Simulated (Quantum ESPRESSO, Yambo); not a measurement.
# BiTeI (1T monolayer (Janus)): G0W0 with Yambo, start to end, part 2 of 3

How does a plane-wave GW calculation on BiTeI (1T monolayer (Janus)) run from the first input to the gap?

Quantum ESPRESSO 7.5 and Yambo 5.3.0; PBE and many-body steps on it, plane waves. Known limits of the many-body steps: not at the basis limit; no spin-orbit coupling.

So far. Step 2 (Ground state): The gap is indirect, with the least direct gap 0.38 eV higher. Step 3 (Bands along the symmetry lines): The gap is 1.524 eV, −0.010 eV from the run before at this level.

### Step 4. Empty states on the mesh, 6×6×1 mesh, 397 bands

Level of this step: DFT, PBE, plane waves, norm-conserving pseudopotentials (Quantum ESPRESSO).

The sums over transitions need many empty states on a uniform mesh; this step solves for them.

Input file pw.in:

```
&control
  calculation = 'nscf'
  prefix = 'x'
  outdir = 'o'
  pseudo_dir = 'pseudo'
/
&system
  ibrav = 0
  nat = 3
  ntyp = 3
  ecutwfc = 88.0
  nbnd = 397
  force_symmorphic = .true.
/
&electrons
  conv_thr = 1e-9
  electron_maxstep = 80
  diago_full_acc = .true.
  diago_thr_init = 5e-6
/
ATOMIC_SPECIES
  Bi 208.98 Bi.upf
  Te 127.6 Te.upf
  I 126.9 I.upf
CELL_PARAMETERS angstrom
  4.4266797409 0.0000000003 0.0000000000
  -2.2133398707 3.8336171099 0.0000000000
  0.0000000000 0.0000000000 16.0000000000
ATOMIC_POSITIONS crystal
  Bi 0.0000000000 0.0000000000 0.5075591276
  Te 0.3333333333 0.6666666667 0.6141496707
  I 0.6666666667 0.3333333333 0.3782912017
K_POINTS automatic
  6 6 1 0 0 0
```

Launch:

```console
$ OMP_NUM_THREADS=1 mpirun -n 8 pw.x -nk 4 -in pw.in > pw.out
```

Log:

```text
[banner, memory and clock lines left out]
Program PWSCF v.7.5 starts

     Atomic positions and unit cell read from directory:
     o/x.save/

     Message from routine setup:
     using ibrav=0 with symmetry is DISCOURAGED, use correct ibrav instead

     bravais-lattice index     =            0
     lattice parameter (alat)  =       8.3652  a.u.
     unit-cell volume          =    1832.3289 (a.u.)^3
     number of atoms/cell      =            3
     number of atomic types    =            3
     number of electrons       =        72.00
     number of Kohn-Sham states=          397
     kinetic-energy cutoff     =      88.0000  Ry
     charge density cutoff     =     352.0000  Ry
     Exchange-correlation= PBE
                           (   1   4   3   4   0   0   0)

     celldm(1)=   8.365212  celldm(2)=   0.000000  celldm(3)=   0.000000
     celldm(4)=   0.000000  celldm(5)=   0.000000  celldm(6)=   0.000000

     crystal axes: (cart. coord. in units of alat)
               a(1) = (   1.000000   0.000000   0.000000 )
               a(2) = (  -0.500000   0.866025   0.000000 )
               a(3) = (   0.000000   0.000000   3.614447 )

     reciprocal axes: (cart. coord. in units 2 pi/alat)
               b(1) = (  1.000000  0.577350 -0.000000 )
               b(2) = ( -0.000000  1.154701  0.000000 )
               b(3) = (  0.000000 -0.000000  0.276667 )
     Pseudo is Norm-conserving + core correction, Zval = 23.0
     Generated using ONCVPSP code by D. R. Hamann
     Using radial grid of 1484 points,  7 beta functions with:
     Pseudo is Norm-conserving + core correction, Zval = 24.0
     Generated using ONCVPSP code by D. R. Hamann
     Using radial grid of 1294 points,  8 beta functions with:
     Pseudo is Norm-conserving + core correction, Zval = 25.0
     Generated using ONCVPSP code by D. R. Hamann
     Using radial grid of 1188 points,  8 beta functions with:
     Bi               23.00   208.98000     Bi( 1.00)
     Te               24.00   127.60000     Te( 1.00)
     I                25.00   126.90000     I ( 1.00)

      6 Sym. Ops. (no inversion) found

   Cartesian axes

     site n.     atom                  positions (alat units)
         1        Bi     tau(   1) = (   0.0000000   0.0000000   1.8345456  )
         2        Te     tau(   2) = (  -0.0000000   0.5773503   2.2198115  )
         3        I      tau(   3) = (   0.5000000   0.2886751   1.3673136  )

     number of k points=     7
                       cart. coord. in units 2pi/alat
        k(    1) = (   0.0000000   0.0000000   0.0000000), wk =   0.0555556
        k(    2) = (  -0.0000000   0.1924501   0.0000000), wk =   0.3333333
        k(    3) = (  -0.0000000   0.3849002   0.0000000), wk =   0.3333333
        k(    4) = (   0.0000000  -0.5773503   0.0000000), wk =   0.1666667
        k(    5) = (   0.1666667   0.2886751   0.0000000), wk =   0.3333333
        k(    6) = (   0.1666667   0.4811252   0.0000000), wk =   0.6666667
        k(    7) = (   0.3333333   0.5773503   0.0000000), wk =   0.1111111

     Dense  grid:   203983 G-vectors     FFT dimensions: (  50,  50, 192)

     The potential is recalculated from file :
     o/x.save/charge-density

     Starting wfcs are   39 randomized atomic wfcs +  358 random wfcs

     Band Structure Calculation

     End of band structure calculation

          k = 0.0000 0.0000 0.0000 ( 25531 PWs)   bands (ev):

  -174.3246-158.4081-153.1216-121.2885-121.2654-121.2654-108.4371-108.4371
  -108.4129 -91.2014 -91.1998 -91.1998 -43.9466 -43.9409 -43.9409 -43.9218
   -43.9218 -35.6974 -35.6974 -35.6758 -35.6758 -35.6669 -22.4573 -22.4573
   -22.4536 -22.4487 -22.4487 -12.4166 -11.0740  -7.9957  -1.5893  -0.9942
[...]
[... 38 further rows ...]
[...]
70.3741  70.4503  70.4503  70.5023  70.5023

          k =-0.0000 0.1925 0.0000 ( 25599 PWs)   bands (ev):

  -174.3246-158.4081-153.1216-121.2885-121.2654-121.2654-108.4371-108.4371
[...]
[... 38 further rows ...]
[...]
69.9444  69.9853  70.1004  70.1566  70.3394

          k =-0.0000 0.3849 0.0000 ( 25550 PWs)   bands (ev):

  -174.3246-158.4081-153.1216-121.2885-121.2654-121.2654-108.4371-108.4371
[...]
16.7131  16.7673  17.1790  17.5677  17.6184  17.9299  18.0116  18.4328
     [... 38 further rows ...]
    66.9020  67.0646  67.3880  67.3949  67.8545  67.8823  68.1021  68.2884
    68.4125  68.7892  68.8665  69.1197  69.1215

          k = 0.0000-0.5774 0.0000 ( 25498 PWs)   bands (ev):

     [... further k-points ...]

     highest occupied, lowest unoccupied level (ev):    -0.0089    1.5470

     XML data file, pseudopotentials, collected wavefunctions
```

It took 3.8 min on 8 MPI ranks of Arm Neoverse V1, shared host; peak memory 4 GiB.

This step gave:

```
gap                                                           : 1.556 eV
k of the valence top                                          : 0, 0.1667, 0
k of the conduction bottom                                    : 0, 0, 0
least direct gap                                              : 1.915 eV
k points computed                                             : 7
lowest point of the top converged band, above the valence top : 68.5289 eV
```

On this mesh the gap is 1.556 eV.

### Step 5. Conversion and set-up

This step: Yambo 5.3.0; conversion and set-up on PBE, plane waves, norm-conserving pseudopotentials.

The states are converted to the many-body program's format and the q mesh is built.

Launch:

```console
$ (cd o/x.save; p2y > p2y.log; mv SAVE ../..); yambo > setup.log
```

Log:

```text
 Yambo, version 5.3.0

 [02] CORE Variables Setup
 =========================

  [02.01] Unit cells
  ==================

  Cell kind             :  HCP
  Atoms in the cell     :  Bi  Te  I
  number of Bi atoms    :  1
  number of Te atoms    :  1
  number of I  atoms    :  1

  List of atomic masses
  Mass of Bi    :  208.9800
  Mass of Te    :  127.6000
  Mass of I     :  126.9000

  List of atomic coordinates    : [cc]
  Bi1       :   0.00000   0.00000  15.34636  order 1
  Te1       : -0.73322E-09   4.8297       18.569      order 2
  I1       :   4.18261   2.41483  11.43787  order 3

  Alat factors          :   8.36521   7.24449  30.23562 [a.u.]
  Direct lattice volume :   1832.33    [a.u.]
  Direct lattice vectors:  A[ 1 ]  A[ 2 ]  A[ 3 ]
   A[ 1 ]:   1.0000      0.78255E-10   0.0000      [iru]
    8.3652      0.56692E-09   0.0000      [cc]
   A[ 2 ]: -0.500000  1.000000  0.000000  [iru]
  -4.182606  7.244486  0.000000  [cc]
   A[ 3 ]:  0.000000  0.000000  1.000000  [iru]
    0.00000   0.00000  30.23562  [cc]

  Recip. lattice volume :  0.135374 [a.u.]
  Recip. lattice vectors:  B[ 1 ]  B[ 2 ]  B[ 3 ]
   B[ 1 ]:  1.000000  0.500000  0.000000  [iku]
   0.751109  0.433653 -0.000000  [cc]
   B[ 2 ]: -0.78255E-10   1.0000       0.0000      [iku]
  -0.58778E-10  0.86731       0.0000      [cc]
   B[ 3 ]:  0.000000  0.000000  1.000000  [iku]
   0.000000 -0.000000  0.207807  [cc]

  [02.02] Symmetries
  ==================

  Inversion symmetry    : yes
  Spatial inversion     : no
  Inversion index       :   7
  K-space Time-reversal : yes
  Magnetic symmetries   : no
  Time-reversal derived K-space symmetries:   7  12
  Group table correct   : yes
  Symmetries units      :  [cc]

   [S  1]:   1.0000     -0.73304E-28   0.0000     -0.41706E-17   1.0000       0.0000       0.0000       0.0000       1.0000
   [S  2]: -0.500000  0.866025  0.000000 -0.866025 -0.500000  0.000000  0.000000  0.000000  1.000000
   [S  3]: -0.500000 -0.866025  0.000000  0.866025 -0.500000  0.000000  0.000000  0.000000  1.000000
   [S  4]:  -1.0000     -0.13554E-09   0.0000     -0.13043E-09   1.0000       0.0000       0.0000       0.0000       1.0000
   [S  5]:  0.500000  0.866025  0.000000  0.866025 -0.500000  0.000000  0.000000  0.000000  1.000000
   [S  6]:  0.500000 -0.866025  0.000000 -0.866025 -0.500000  0.000000  0.000000  0.000000  1.000000
   [S* 7]:  -1.0000      0.73304E-28  -0.0000      0.41706E-17  -1.0000      -0.0000      -0.0000      -0.0000      -1.0000
   [S* 8]:  0.500000 -0.866025 -0.000000  0.866025  0.500000 -0.000000 -0.000000 -0.000000 -1.000000
   [S* 9]:  0.500000  0.866025 -0.000000 -0.866025  0.500000 -0.000000 -0.000000 -0.000000 -1.000000
   [S*10]:   1.0000      0.13554E-09  -0.0000      0.13043E-09  -1.0000      -0.0000      -0.0000      -0.0000      -1.0000
   [S*11]: -0.500000 -0.866025 -0.000000 -0.866025  0.500000 -0.000000 -0.000000 -0.000000 -1.000000
[...]
K/Q-points units:
  rlu = crystal or reduced units; cc = cartesian coordinates; iku = interal k-units

  K [1]          [rlu]:  0.000000  0.000000  0.000000
         WF components:  25531
  K [2]          [rlu]:  0.16243E-26  0.16667       0.0000
         WF components:  25599
  K [3]          [rlu]:  0.32487E-26  0.33333       0.0000
         WF components:  25550
  K [4]          [rlu]:  0.39318E-26 -0.50000       0.0000
         WF components:  25498
  K [5]          [rlu]:  0.166667  0.166667  0.000000
         WF components:  25579
  K [6]          [rlu]:  0.166667  0.333333  0.000000
         WF components:  25516
  K [7]          [rlu]:  0.333333  0.333333  0.000000
         WF components:  25536

  [02.05] Energies & Occupations
  ==============================

  [X] === General ===
  [X] Electronic Temperature                        :  0.000000  0.000000 [eV K]
  [X] Bosonic    Temperature                        :  0.000000  0.000000 [eV K]
  [X] Finite Temperature mode                       : no
  [X] El. density                                   :  0.26517E+24 [cm-3]
  [X] Fermi Level                                   : -0.008867 [eV]

  [X] === Gaps and Widths ===
  [X] Conduction Band Min                           :  1.555872 [eV]
  [X] Valence Band Max                              :  0.000000 [eV]
  [X] Filled Bands                                  :   36
  [X] Empty Bands                                   :    37   397
  [X] Direct Gap                                    :  1.914790 [eV]
  [X] Direct Gap localized at k                     :  1
  [X] Indirect Gap                                  :  1.555872 [eV]
  [X] Indirect Gap between kpts                     :  2  1
  [X] Last valence band width                       :  0.645333 [eV]
  [X] 1st conduction band width                     :  1.414338 [eV]

  E @ K [1]:  [eV]
  -174.3157 -158.3993 -153.1127 -121.2796 -121.2565 -121.2565 -108.4283 -108.4283
[...]
occ @ K [1]
[...]
E @ K [2]:  [eV]
[...]
occ @ K [2]
[...]
E @ K [3]:  [eV]
[...]
occ @ K [3]
[...]
E @ K [4]:  [eV]
[...]
occ @ K [4]
[...]
E @ K [5]:  [eV]
[...]
occ @ K [5]
[...]
E @ K [6]:  [eV]
[...]
occ @ K [6]
[...]
E @ K [7]:  [eV]
[...]
occ @ K [7]
[...]
0.000000  0.000000  0.000000  0.000000  0.000000  0.000000  0.000000  0.000000
   0.000000  0.000000  0.000000  0.000000  0.000000  0.000000  0.000000  0.000000

 [03] Transferred momenta grid and indexing
 ==========================================

 IBZ Q-points                                      :   7
 BZ  Q-points                                      :   36

 K/Q-points units:
 rlu = crystal or reduced units; cc = cartesian coordinates; iku = interal k-units

 Q [1]          [rlu]:  0.000000  0.000000  0.000000
 Q [2]          [rlu]: -0.80264E-18  0.16667       0.0000
 Q [3]          [rlu]: -0.16053E-17  0.33333       0.0000
 Q [4]          [rlu]:  0.24079E-17 -0.50000       0.0000
 Q [5]          [rlu]:  0.166667  0.166667  0.000000
 Q [6]          [rlu]:  0.166667  0.333333  0.000000
 Q [7]          [rlu]:  0.333333  0.333333  0.000000

  [03.01] X indexes
  =================

   [03.01.01] Sigma indexes
   ========================

 [06] Game Over & Game summary
```

[end of part 2 of 3]

[Paths, hosts, dates, memory and timing lines, banners, echoed tables and standing remarks are left out of the program output.]

[Logs are printed without paths, hosts, clocks, repeated set-up lines and the standing remarks that a program may print on its own settings, such as how far it seeks lower states.]

[Runs of the session that timed out or met a known fault of the program may be left out.]

[Hosts, paths, dates, database ids (printed as entryN), source tags and the programs' standing remarks are cut or masked in the printed files.]
